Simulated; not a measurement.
# Zr2CO2 MXene, 4 layers (80 atoms) in motion, part 2 of 2

Wanted: a short trajectory of Zr2CO2 MXene, 4 layers (80 atoms) with its pair distributions.

Kohn-Sham DFT, PBE+D3(BJ), PAW (set soft_2), plane waves.

The cell: 16 C, 32 Zr and 32 O. The cell is under 6 Å thick along two periodic directions.

So far. Step 2 (Dynamics started at 400 K): Over the second half of 46 fs the temperature averages 241 K, rising from about 216 to 272 K (means over the first and last quarter of that half). The conserved energy stays within 0.028 meV/atom, peak to peak. From first frame to last O has the largest mean square displacement, 0.016 Å² at the end; the farthest move is 0.29 Å. The mean temperature of 241 K lies well off the 400 K of the input, so the thermostat hasn't yet brought the run to equilibrium.

### Step 3. Distances and neighbours late in the run

The g(r) is a mean over the second half; what follows it is taken at the last frame.

Mean of 13 frames; normalised to the volume that the atoms fill. Pair distribution functions g(r), in bins of 0.2 Å:

| r (Å) | total | O-O | O-Zr | O-C | Zr-Zr | Zr-C | C-C |
| --- | --- | --- | --- | --- | --- | --- | --- |
| 1.90 | 0.08 | 0.00 | 0.26 | 0.00 | 0.00 | 0.00 | 0.00 |
| 2.10 | 2.49 | 0.00 | 7.73 | 0.00 | 0.00 | 0.09 | 0.00 |
| 2.30 | 1.69 | 0.00 | 1.37 | 0.00 | 0.00 | 7.88 | 0.00 |
| 2.50 | 1.09 | 0.00 | 0.05 | 0.00 | 0.00 | 6.67 | 0.00 |
| 2.70 | 0.03 | 0.00 | 0.00 | 0.00 | 0.00 | 0.17 | 0.00 |
| 2.90 | 1.13 | 0.28 | 0.00 | 6.80 | 0.00 | 0.00 | 0.00 |
| 3.10 | 0.55 | 0.58 | 0.00 | 2.83 | 0.03 | 0.00 | 0.03 |
| 3.30 | 2.30 | 5.18 | 0.00 | 0.00 | 6.79 | 0.00 | 9.75 |
| 3.50 | 1.51 | 3.10 | 0.36 | 0.00 | 4.32 | 0.00 | 5.09 |
| 3.70 | 0.24 | 0.00 | 0.76 | 0.00 | 0.00 | 0.00 | 0.00 |
| 3.90 | 0.49 | 0.00 | 1.41 | 0.00 | 0.00 | 0.25 | 0.00 |
| 4.10 | 1.14 | 0.00 | 1.82 | 0.00 | 0.00 | 3.46 | 0.00 |
| 4.30 | 0.59 | 0.29 | 0.99 | 0.19 | 0.00 | 1.25 | 0.00 |
| 4.50 | 0.89 | 1.28 | 0.16 | 3.81 | 0.18 | 0.00 | 0.00 |
| 4.70 | 0.38 | 1.10 | 0.05 | 0.20 | 1.00 | 0.00 | 0.00 |
| 4.90 | 1.18 | 1.52 | 2.40 | 0.09 | 0.95 | 0.00 | 0.00 |
| 5.10 | 0.92 | 0.13 | 2.21 | 0.19 | 0.68 | 0.29 | 0.00 |
| 5.30 | 1.42 | 0.00 | 2.34 | 0.02 | 0.06 | 4.07 | 0.00 |
| 5.50 | 0.88 | 0.01 | 0.58 | 2.52 | 0.21 | 1.58 | 0.00 |
| 5.70 | 1.08 | 0.65 | 0.06 | 4.17 | 1.54 | 0.01 | 1.16 |
| 5.90 | 1.33 | 3.34 | 0.00 | 0.21 | 3.79 | 0.01 | 3.78 |
| 6.10 | 0.42 | 0.30 | 0.06 | 0.98 | 0.57 | 0.65 | 0.01 |
| 6.30 | 0.31 | 0.06 | 0.77 | 0.03 | 0.06 | 0.27 | 0.00 |
| 6.50 | 0.43 | 0.52 | 0.74 | 0.71 | 0.00 | 0.00 | 0.00 |
| 6.70 | 1.17 | 2.91 | 0.68 | 0.25 | 1.87 | 0.01 | 3.70 |
| 6.90 | 1.00 | 1.15 | 1.61 | 0.00 | 0.53 | 1.34 | 0.00 |
| 7.10 | 1.02 | 0.07 | 1.50 | 0.07 | 0.33 | 2.93 | 0.00 |
| 7.30 | 0.87 | 0.37 | 0.32 | 2.96 | 0.28 | 1.19 | 0.01 |

Bonds by pair of elements; cutoffs follow the first minimum of g(r), held within bounds set by covalent radii, and pairs that aren't listed don't count as bonded:

| pair A-B | cutoff (Å) | bonds | mean length (Å) | spread (Å) | shortest (Å) | B about A | A about B |
| --- | --- | --- | --- | --- | --- | --- | --- |
| O-Zr | 2.82 | 96 | 2.14 | 0.071 | 2.01 | 3 | 3 |
| Zr-C | 2.81 | 96 | 2.40 | 0.092 | 2.17 | 3 | 6 |

How many atoms have how many bonded neighbours:

| element | mean | 3 | 6 |
| --- | --- | --- | --- |
| C | 6 | 0 | 16 |
| O | 3 | 32 | 0 |
| Zr | 6 | 0 | 32 |

Bond angles (no mean is given where the spread exceeds 20°):

| angle | count | mean (°) | spread (°) |
| --- | --- | --- | --- |
| C-Zr-O | 288 | - | - |
| Zr-C-Zr | 240 | - | - |
| C-Zr-C | 96 | 89.6 | 2.3 |
| O-Zr-O | 96 | 104 | 3 |
| Zr-O-Zr | 96 | 104 | 3 |

Counting bonds as in the table, all C atoms have 6, all O atoms have 3 and all Zr atoms have 6 bonded neighbours.

### Step 4. Single point at the last frame

The last frame is solved again with fuller output, to read the electronic structure of a thermally displaced geometry.

Contents of input.yaml:

```yaml
crystal:
  lattice:
    - [6.7524, 0.0, 0.0]
    - [-3.3762, 5.84775, 0.0]
    - [0.0, 0.0, 40.78]
  atoms:
    - { symbol: C, position: [0.01697, 0.99295, 0.2264] }
    - { symbol: Zr, position: [0.16083, 0.30751, 0.26125] }
    - { symbol: Zr, position: [0.33681, 0.17199, 0.193] }
    - { symbol: O, position: [0.34438, 0.15659, 0.28243] }
    [... 70 atom lines left out ...]
    - { symbol: O, position: [0.84915, 0.6774, 0.71426] }
    - { symbol: C, position: [0.66278, 0.83239, 0.77293] }
    - { symbol: Zr, position: [0.84223, 0.18451, 0.80588] }
    - { symbol: Zr, position: [0.99913, 0.00305, 0.74088] }
    - { symbol: O, position: [0.99777, 0.00493, 0.82877] }
    - { symbol: O, position: [0.82621, 0.1765, 0.7177] }
kpoints:
  mp_grid: { grid: [2, 2, 1] }
hamiltonian:
  xc: pbe
  dispersion: d3bj
scf:
  occupations: { method: fixed }
output:
  forces: true
  populations: true
  dos:
    method: { smearing: { sigma: 0.08 } }
    de: 0.1
    projected:
      site_lists:
        C: [C]
        O: [O]
        Zr: [Zr]
        layer_1: [0, 1, 2, 3, 4, 5, 6, 7, 8, 9, 10, 11, 12, 13, 14, 15, 16, 17, 18, 19]
        layer_2: [20, 21, 22, 23, 24, 25, 26, 27, 28, 29, 30, 31, 32, 33, 34, 35, 36, 37, 38, 39]
        layer_3: [40, 41, 42, 43, 44, 45, 46, 47, 48, 49, 50, 51, 52, 53, 54, 55, 56, 57, 58, 59]
        layer_4: [60, 61, 62, 63, 64, 65, 66, 67, 68, 69, 70, 71, 72, 73, 74, 75, 76, 77, 78, 79]
  eigenvalues: true
  write_density: true
  write_potential: true
  volumetric_format: npy
  elf: true
```

Run with:

```
> dft run input.yaml --threads 8 --pin off --max-ram 15872MiB --backend cpu --events-out ev --progress --plain --runs-dir out
```

Numbers of over 12 decimals in the logs are rounded to 6 here.

Output:

```text
[...]
Crystal: 80 atoms, lattice volume = 1610.253 Å³
Basis set: ecut = 420 eV, 31517 PW (Γ), exchange–correlation on 96×96×576 points (8 copies of the dense FFT grid, shifted against one another)
Bands: 400, of which v1, the nominal top of the filled ones, is band 320 counted from 1 (319 counted from 0)
Symmetry: 1 space group operations
[...]
k-points: 4
[...]
SCF iter   1: F=—  HF=-156168.635608 eV  |F-HF|=—  |Δ(HF+E_count)|=         —  Δρ=5.33e-3  dr2=8.08e-1  ethr=1.77e-3  ⟨swp⟩=4.2  Hψ=5423  notcnv=0  defer=289
[...]
SCF iter  12: F=-156168.513295 eV  HF=-156168.513295 eV  |F-HF|=3.17e-9  |Δ(HF+E_count)|=   5.33e-9  Δρ=7.23e-7  dr2=1.68e-8  ethr=1.56e-11  ⟨swp⟩=9.0  Hψ=9958  notcnv=0
SCF 1 converged in 12 iterations: F = -156168.513295 eV  dr2 = 1.68e-8
[...]
WARN: The output density's exchange-correlation potential varies sharply where the density is thin. Do not read a vacuum level from v_tot or v_xc, or from such a field of the output density. On a cell that repeats whose density bears no net charge and no dipole along the vacuum's axis use v_es (v_loc + v_h of the components); [...]
SCF converged after 12 iterations
Free energy (F): -156168.513295 eV
[...]
Internal energy: -156168.513295 eV  (E = F + TS)
E sigma→0 (E₀):  -156168.513295 eV
Fermi energy:    6.301053 eV
[...]
--- Forces (eV/Å), atoms counted from 1 ---
  atom   1  C     -0.23729748     0.33773126     0.47156218
  atom   2  Zr    -0.21186181     0.77030689    -0.07254999
  atom   3  Zr     0.07191457    -0.58335193    -0.05937654
  atom   4  O     -0.01389330    -0.18147418    -0.08170243
  atom   5  O     -0.44397289     0.03642503     0.05129625
  atom   6  C      0.04733147    -0.44777940     0.14656658
  atom   7  Zr     0.20805522    -0.57318410     0.14719804
  atom   8  Zr    -0.16467304     0.00086682     0.10922794
  atom   9  O     -0.32387208     0.09060048    -0.00061559
  atom  10  O      0.10316233    -0.29556750    -0.31817073
  atom  11  C     -0.43918016     0.68708666     0.33687029
  atom  12  Zr     0.23068147    -0.17039558    -0.41941083
  atom  13  Zr     0.25619531     0.03938775     0.05743660
  atom  14  O     -0.78628101     0.20026543    -0.49404705
[...]
atom  79  O      0.12893040    -0.04734288     0.02132360
  atom  80  O      0.91157689    -0.30659590    -0.03781478
  max |Σ_I F_I| component: 1.45e-4 eV/Å
--- Band table (eV) ---
[...]
--- Löwdin populations: 80 sites ---
  site symbol       q [e]
     0      C      4.9069
     1     Zr     10.8185
     2     Zr     10.8083
[...]
79      O      6.6531
  spilling = 0.004063 (of n_electrons = 640.000000)
```

It took 62 s on 8 threads of AMD EPYC 7R43, shared host; peak memory 11 GiB.

The program notes that the exchange-correlation potential is rough where the density is thin.

Read from the output:

```yaml
free_energy: -156168.5133 eV
free_energy_per_atom: -1952.1064 eV/atom
scf_cycles: 12
r_m_s_force_component: 0.46 eV/Å
longest_force: 1.504 eV/Å
fermi_energy: 6.301 eV
spacing_of_highest_filled_and_lowest_empty_level: 0.7455 eV
spilling_of_the_projection: 0.004063
```

Length of the force by element:

| element | coordination | atoms | mean length of the force (eV/Å) | spread | least | most |
| --- | --- | --- | --- | --- | --- | --- |
| C | all | 16 | 0.715 | 0.226 | 0.339 | 1.25 |
| O | all | 32 | 0.616 | 0.301 | 0.139 | 1.33 |
| Zr | all | 32 | 0.830 | 0.383 | 0.145 | 1.50 |

Löwdin charges by element (they lack the spilled electrons, 0.033 e an atom on average):

| element | coordination | atoms | mean charge (e) | spread | least | most |
| --- | --- | --- | --- | --- | --- | --- |
| C | all | 16 | -0.910 | 0.0094 | -0.921 | -0.888 |
| O | all | 32 | -0.645 | 0.0096 | -0.663 | -0.625 |
| Zr | all | 32 | 1.18 | 0.0212 | 1.13 | 1.21 |

By region:

| region | atoms | mean length of the force (eV/Å) |
| --- | --- | --- |
| layer 1 | 20 | 0.595 |
| layer 2 | 20 | 0.748 |
| layer 3 | 20 | 0.808 |
| layer 4 | 20 | 0.734 |

States in the cell by windows of 1 eV, zero at the Fermi level; the larger projections on atomic orbitals stand beside the total:

| from (eV) | to (eV) | total | Zr d | O p | layer 4 | layer 3 | layer 1 | layer 2 |
| --- | --- | --- | --- | --- | --- | --- | --- | --- |
| -14 | -10 | 0.0 | 0.0 | 0.0 | 0.0 | 0.0 | 0.0 | 0.0 |
| -10 | -9 | 22.7 | 4.3 | 0.4 | 7.9 | 5.1 | 4.8 | 4.9 |
| -9 | -8 | 9.3 | 2.4 | 0.1 | 0.1 | 2.9 | 3.2 | 3.1 |
| -8 | -6 | 0.0 | 0.0 | 0.0 | 0.0 | 0.0 | 0.0 | 0.0 |
| -6 | -5 | 26.4 | 7.3 | 15.1 | 8.9 | 7.7 | 4.9 | 4.9 |
| -5 | -4 | 112.5 | 25.5 | 76.8 | 28.9 | 27.2 | 28.7 | 27.3 |
| -4 | -3 | 53.0 | 7.1 | 40.3 | 10.0 | 12.8 | 14.1 | 15.5 |
| -3 | -2 | 30.4 | 9.1 | 6.6 | 10.0 | 7.5 | 6.7 | 5.8 |
| -2 | -1 | 49.4 | 12.3 | 10.9 | 12.4 | 11.7 | 11.9 | 12.7 |
| -1 | 0 | 16.0 | 3.6 | 3.6 | 1.3 | 4.2 | 5.1 | 5.2 |
| 0 | 1 | 3.3 | 2.2 | 0.8 | 2.5 | 0.7 | 0.0 | 0.0 |
| 1 | 2 | 30.1 | 23.3 | 4.4 | 6.1 | 7.9 | 8.0 | 7.4 |
| 2 | 3 | 34.0 | 27.5 | 2.5 | 11.2 | 9.1 | 6.4 | 6.6 |

The curve was stored every 0.100 eV, coarse against its broadening of 0.08 eV, so these counts are rough.

With fixed occupations the program's Fermi level is the highest filled level.

Between -26 and -14 eV lie 64 more states.

The stored curve holds about 384 of the 640 electrons; the rest, give or take the few that broadening carries across the Fermi level, lie in deeper levels below its range.

The levels nearest the highest filled one (over half full), pooled over k-points and spins:

| level less the highest filled one (eV) | occupation |
| --- | --- |
| -0.248 | 2 |
| -0.195 | 2 |
| -0.185 | 2 |
| -0.149 | 2 |
| -0.0958 | 2 |
| 0 | 2 |
| 0.746 | 0 |
| 0.868 | 0 |
| 0.882 | 0 |
| 0.919 | 0 |
| 0.942 | 0 |
| 0.982 | 0 |

Planar average of the electrostatic potential energy along the normal, with the Fermi level as zero, after a running mean with a triangular window 4 Å wide at its base:

| height (Å) | potential energy (eV) |
| --- | --- |
| 0.0 | 5.02 |
| 1.1 | 5.05 |
| 2.3 | 5.07 |
| 3.5 | 5.09 |
| 4.7 | 4.88 |
| 5.8 | 1.77 |
| 6.9 | -5.73 |
| 8.1 | -9.66 |
| 9.3 | -8.71 |
| 10.5 | -9.65 |
| 11.6 | -5.66 |
| 12.7 | 0.71 |
| 13.9 | -1.88 |
| 15.2 | -9.07 |
| 16.3 | -9.08 |
| 17.4 | -9.25 |
| 18.5 | -8.55 |
| 19.7 | -2.04 |
| 21.0 | -1.44 |
| 22.1 | -8.06 |
| 23.2 | -9.22 |
| 24.4 | -8.65 |
| 25.5 | -9.60 |
| 26.8 | -3.48 |
| 27.9 | 0.56 |
| 29.0 | -4.95 |
| 30.2 | -9.86 |
| 31.3 | -9.10 |
| 32.6 | -9.89 |
| 33.7 | -6.80 |
| 34.8 | 0.81 |
| 36.0 | 4.55 |
| 37.1 | 4.93 |
| 38.4 | 4.97 |
| 39.5 | 4.99 |
| 40.6 | 5.02 |

Valence density in the ca plane at fractional y = 0.001, with atoms of C and Zr and O within 0.2 Å of it. It is the smooth field of the valence electrons, not physical close to the nuclei.

Ten steps, logarithmic in the rise over the least value, from '0' (0.0 e/Å³) to '9' (6.7 e/Å³), each cell a mean:
```
34666542110000001268887422235898520000000000
33455432211000001246775322224676410000000000
33333333332100001234443333333343200000000000
33222334443210012333333343333221100000000000
33222345543210012333333444343211000000000000
33333344443210012334433333333322100000000000
33455433332100001246764332223454210000000000
34666543211000001368886322235786410000000000
35677642211000001378887421236998520000000000
34666542211000001368886322236898520000000000
34555432221100001246764322234676310000000000
33333333332210012333433333334443200000000000
43222234443210012333223344444421100000000000
43222234444310012333223444455421000000000000
43333333333210012233333333344332100000000000
33455433222100001235664333233454210000000000
34666542211000001257886422235787420000000000
35677642110000001368887422236899621000000000
```
Columns run along c (16.0 Å, from fractional 0.56 to 0.95 of the cell), rows up along a (6.8 Å). Atoms in or near the plane, at fractional coordinates: C at (0.59, 0.01), C at (0.59, 0.51), Zr at (0.74, 0.51), O at (0.83, 0.49), Zr at (0.74, 0.00), O at (0.83, 0.00).

Electrostatic potential energy in the ca plane at fractional y = 0.001, with atoms of C and Zr and O within 0.2 Å of it. With pseudopotentials it is smooth inside the atoms' cores, unlike the true potential.

Values in eV, 10 rows by 16 columns, each cell a mean:
```
-43   3   8 -15  -2  11   9   7 -11  -9   7   9  10   7 -28 -41
 -2   6   2   0   9  11   7   1   6   5  -1   7  10   9   0  -2
  7   5  -4  -8   7  11   6  -3   5   2  -9   5  10  10   6   6
-10   5   2  -1   8  11   8   4   3   2  -1   7  10   8 -10 -14
-54  -5   7 -16 -13  11   9   8 -25 -20   7   9  10   5 -39 -47
-51  -4   8 -11  -8  11   9   7 -12  -8   7   9  10   7 -26 -33
 -7   4   3   2   9  11   6  -1   5   5   0   7  11  10   2   2
  6   5   0  -2   8  11   4  -8   3   3  -5   6  11  10   7   7
-12   6   4   2   9  11   7   1   3   3   2   8  11   9  -5 -10
-51   1   8 -22  -7  11   9   7 -23 -19   7   9  10   6 -34 -47
```
Columns run along c (16.0 Å, from fractional 0.37 to 0.77 of the cell; values clipped at the 3rd and 97th percentile), rows up along a (6.8 Å). Atoms in or near the plane, at fractional coordinates: Zr at (0.38, 0.50), O at (0.47, 0.50), Zr at (0.38, 0.00), O at (0.46, 0.00), C at (0.59, 0.01), C at (0.59, 0.51), Zr at (0.74, 0.51), Zr at (0.74, 0.00).

Mean Löwdin charges: C -0.91, O -0.65, Zr +1.18 e (they miss 0.41 % of the electrons, so they add up to more than the cell's charge). The potential slopes across the vacuum by 0.022 eV/Å: the slab bears a dipole, and with periodic images along the normal there is no flat vacuum level to read.

A closer look about Zr28, which bears the longest force: 8 atoms, nearest first, numbered in the order of the input, with positions taken from that point.

| atom | x | y | z | distance (Å) | bonds | Löwdin charge (e) | Fx | Fy | Fz (eV/Å) |
| --- | --- | --- | --- | --- | --- | --- | --- | --- | --- |
| Zr28 | 0.00 | 0.00 | 0.00 | 0.00 | 6 | 1.13 | 1.04 | 0.52 | -0.95 |
| O25 | 0.07 | -1.91 | -1.00 | 2.16 | 3 | -0.64 | 0.36 | 0.19 | 0.22 |
| O30 | -1.64 | 1.04 | -0.98 | 2.17 | 3 | -0.63 | 0.40 | -0.55 | -0.22 |
| C26 | -1.53 | -0.89 | 1.26 | 2.17 | 6 | -0.89 | -0.37 | -0.39 | 0.27 |
| O40 | 1.86 | 1.13 | -0.95 | 2.37 | 3 | -0.64 | -0.03 | -1.07 | -0.10 |
| C36 | 1.82 | -0.90 | 1.26 | 2.39 | 6 | -0.92 | -0.64 | -0.46 | -0.03 |
| C31 | 0.11 | 2.01 | 1.30 | 2.40 | 6 | -0.91 | -0.54 | -0.80 | 0.06 |
| Zr27 | -1.67 | 0.94 | 2.66 | 3.27 | 6 | 1.18 | -0.14 | 0.28 | 0.18 |

The column of bonds counts only the pairs O-Zr within 2.82 Å, Zr-C within 2.81 Å; other neighbours, such as metal atoms beside each other in a compound, aren't counted, and periodic images can show an atom twice.

### Step 5. Summary of results

```
mean temperature, second half                                : 240.5 K
temperature swing, second half                               : 21.93 K
slope of the conserved energy against time, by least squares : 0.1332 meV/atom/ps
free energy per atom                                         : -1952.1064 eV/atom
r.m.s. force component                                       : 0.46 eV/Å
gap (highest filled to lowest empty level)             : 0.7455 eV
wall time of the 2 DFT runs                                  : 13 min
```

What this shows: Over the second half of 46 fs the temperature averages 241 K, rising from about 216 to 272 K (means over the first and last quarter of that half). The conserved energy stays within 0.028 meV/atom, peak to peak. The mean temperature of 241 K lies well off the 400 K of the input, so the thermostat hasn't yet brought the run to equilibrium. The run spans 0.05 ps, too short for its means to be equilibrium values. Counting bonds as in the table, all C atoms have 6, all O atoms have 3 and all Zr atoms have 6 bonded neighbours. The highest filled and lowest empty levels differ by 0.746 eV on the run's k-points; the mesh holds the band edges only if they fold onto it, so the gap at this level can be narrower or closed, while semilocal functionals tend to narrow gaps against experiment.

What to keep in mind: The slab bears a dipole and has periodic images along its normal, so a spurious field crosses the vacuum.

[Logs are printed without paths, hosts, clocks, repeated set-up lines and the standing remarks that a program may print on its own settings, such as how far it seeks lower states.]

[Hosts, paths, dates, database ids (printed as entryN), source tags and the programs' standing remarks are cut or masked in the printed files.]
